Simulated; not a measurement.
# Ba2C (model cell, started as cuprite), mode at q = (0, 0, -0.5) of 131.7i cm⁻¹, pattern of space group no. 64: energy from the parent against largest atomic shift, fitted and tested on a withheld row

System: Ba2C (model cell, started as cuprite), mode at q = (0, 0, -0.5) of 131.7i cm⁻¹, pattern of space group no. 64, 4 C and 8 Ba in the cell. Cell as run: a = 6.182, b = 6.182, c = 12.364 Å, angles 90.0, 90.0, 90.0°, 12 atoms. From the study “Ba2C (model cell, started as cuprite): following an unstable mode”.

Method: DFT PBEsol, scalar-relativistic, plane waves, PAW. Settings shared by all rows: cutoff 420 eV, Methfessel-Paxton occupations, smearing width 0.2 eV. Each path keeps the symmetry of its pattern, so a lower phase may lie along a pattern not tried. Spin-orbit coupling is left out, which can matter for the heavy elements here. The starting cell was built on a prototype and not taken from a measurement, so the phase need not exist.

Results; the value marked ? is withheld:

| largest atomic shift (Å) | energy from the parent (meV/atom) |
| --- | --- |
| 0 | 0.00 |
| 0.04 | -0.31 |
| 0.08 | -1.20 |
| 0.14 | ? |
| 0.22 | -6.32 |
| 0.32 | -9.31 |
| 0.45 | -5.76 |
| 0.6 | 19.78 |

What energy from the parent should the row at largest atomic shift = 0.14 Å hold? Fit a suitable law to the other rows.

**Law.** Measured from the parent, where it is zero, the energy is expanded in even powers of the amplitude, as for a mode whose two signs are alike. In symbols, E = c2 u² + c4 u⁴ + c6 u⁶, with energy from the parent in meV/atom.

**Fit.** Least squares on 6 rows gives c2 = -165.086, c4 = 758.099 and c6 = -408.137.

| largest atomic shift (Å) | computed | fit | computed − fit |
| --- | --- | --- | --- |
| 0.04 | -0.31 | -0.262 | -0.048 |
| 0.08 | -1.20 | -1.026 | -0.174 |
| 0.22 | -6.32 | -6.261 | -0.059 |
| 0.32 | -9.31 | -9.394 | 0.084 |
| 0.45 | -5.76 | -5.732 | -0.028 |
| 0.6 | 19.78 | 19.777 | 0.003 |

The quadratic term is negative, so the parent is unstable along this mode; the fit's minimum lies at u = 0.347 Å, 9.6 meV/atom down.

**Prediction.** At largest atomic shift = 0.14 Å the law predicts -2.948 meV/atom. The computed value is -3.24 meV/atom, 0.292 below the prediction. The row lies between fitted rows, so this is an interpolation. The miss is 3.4 times the rms residual of the fit, 0.086.

Wall times in the study that this comes from, which may hold more runs than are used here (PBEsol, Ba2C, cutoff 420 eV), all on 8 threads of Arm Neoverse V2, shared host:

| run | atoms | k-mesh | q-mesh | runs | wall time |
| --- | --- | --- | --- | --- | --- |
| SCF | 6 | 4×4×4 | – | 1 | 0.72 s |
| cell relaxation | 6 | 6×6×6 | – | 3 | 2.9 to 8.2 s each |
| DFPT phonons | 6 | 6×6×6 | – | 1 | 26 s |
| DFPT phonons | 6 | 6×6×6 | 2×2×2 | 1 | 2 min |
| SCF | 12 | 6×6×4 | – | 24 | 6 to 13 s each |
| cell relaxation | 12 | 6×6×4 | – | 2 | 3.8 to 3.9 min each |
| cell relaxation | 3 | 10×10×10 | – | 2 | 1.8 to 1.9 s each |
| DFPT phonons | 3 | 10×10×10 | – | 2 | 6.3 to 6.6 s each |

[Hosts, paths, dates, database ids (printed as entryN), source tags and the programs' standing remarks are cut or masked in the printed files.]
